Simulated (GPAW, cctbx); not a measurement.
## What do these deviations say about the bonding?

(GaP)1(CuCl)1, Pmm2 (no. 25), a = 3.9367 Å, b = 4.1182 Å, c = 5.4699 Å, α = 90.00°, β = 90.00°, γ = 90.00°.

```csv
atom,mult.,x,y,z
Ga1,1,0,0,0.0435
Cu1,1,1/2,1/2,0.4190
Cl1,1,0,1/2,0.7664
P1,1,1/2,0,0.2709
```

The cell is a (GaP)1(CuCl)1 superlattice along [001] of the zinc-blende type, started at the mean lattice constant and relaxed freely, with no substrate.

Absolute values of the static structure factors of the conventional cell from DFT (PBE, GPAW) against free spherical atoms, in electrons:

| hkl | d (Å) | free atoms | crystal |
| --- | --- | --- | --- |
| 001 | 5.470 | 19.42 | 19.61 |
| 010 | 4.118 | 0.48 | 0.41 |
| 100 | 3.937 | 3.60 | 3.36 |
| 011 | 3.290 | 49.04 | 49.05 |
| 101 | 3.195 | 58.40 | 58.46 |
| 110 | 2.846 | 26.41 | 26.07 |
| 002 | 2.735 | 17.19 | 16.95 |
| 111 | 2.525 | 20.21 | 20.24 |
| 012 | 2.278 | 33.29 | 33.43 |
| 102 | 2.246 | 32.73 | 32.70 |

**Question.** Which way does charge move, and which reflections show it best?

Project each element's phase sum on the total phase. |F| rises if density moves to atoms that scatter in phase and falls if it moves to atoms that scatter against it; the rule is for low angles, since changes of shape take over beyond. Where all elements are in phase the terms compete, and the compactness of the donor's and the acceptor's density matters too.

| hkl | Ga in phase | Cu in phase | Cl in phase | P in phase | change (e) | (%) |
| --- | --- | --- | --- | --- | --- | --- |
| 001 | +0.5 | +0.3 | -1.0 | +0.9 | +0.18 | +0.9 |
| 010 | -1.0 | +1.0 | +1.0 | -1.0 | -0.07 | - |
| 100 | +1.0 | -1.0 | +1.0 | -1.0 | -0.24 | -6.6 |
| 011 | +1.0 | +0.6 | +0.3 | +0.3 | +0.01 | 0.0 |
| 101 | +0.7 | +1.0 | +0.6 | +0.6 | +0.06 | +0.1 |
| 110 | +1.0 | +1.0 | -1.0 | -1.0 | -0.35 | -1.3 |
| 002 | +0.2 | +1.0 | -0.5 | -0.5 | -0.23 | -1.4 |
| 111 | +0.4 | +0.3 | +1.0 | -1.0 | +0.03 | +0.1 |

Low-angle reflections that set elements apart and change by more than 0.05 e: 001, 100, 110 and 002 (011 and 111 hardly move and tell little). The signs fit a gain of density on Cl and P and a loss on Ga and Cu. The best witness is 100, -6.6 %, where P enters with -1.0. The real-space density agrees: Voronoi charges Ga +0.25, Cu +0.11, Cl -0.10, P -0.26 e. The shortest bond, Cu–P, has Δρ = +0.14 e/Å³ at its midpoint, a covalent bond charge. Limits: no Hubbard U on Cu.

Measured cost of the runs behind these results (GaCuPCl), on shared hosts:

| program | run | level | atoms | k-mesh | cutoff | hardware | wall time |
| --- | --- | --- | --- | --- | --- | --- | --- |
| GPAW | relaxation | PBE | 4 | 6×6×4 | 570 eV | 4 MPI ranks of Arm Neoverse V1 | 3.2 min |
| GPAW | SCF and density | PBE | 4 | 7×6×5 | 450 eV | 4 MPI ranks of Arm Neoverse V1 | 12 s |
| cctbx | structure factors | – | – | – | – | 1 thread of Arm Neoverse V1 | 0.22 s |

Each time is that of one step. Some steps read the files of earlier runs, which need not all be listed here.

[Outputs are excerpts: Python notices, other lines and further rows are left out; steps that failed or that the build refused (PBEsol, TPSS) are not shown.]

[Logs are printed without paths, hosts, clocks, repeated set-up lines and the standing remarks that a program may print on its own settings, such as how far it seeks lower states.]
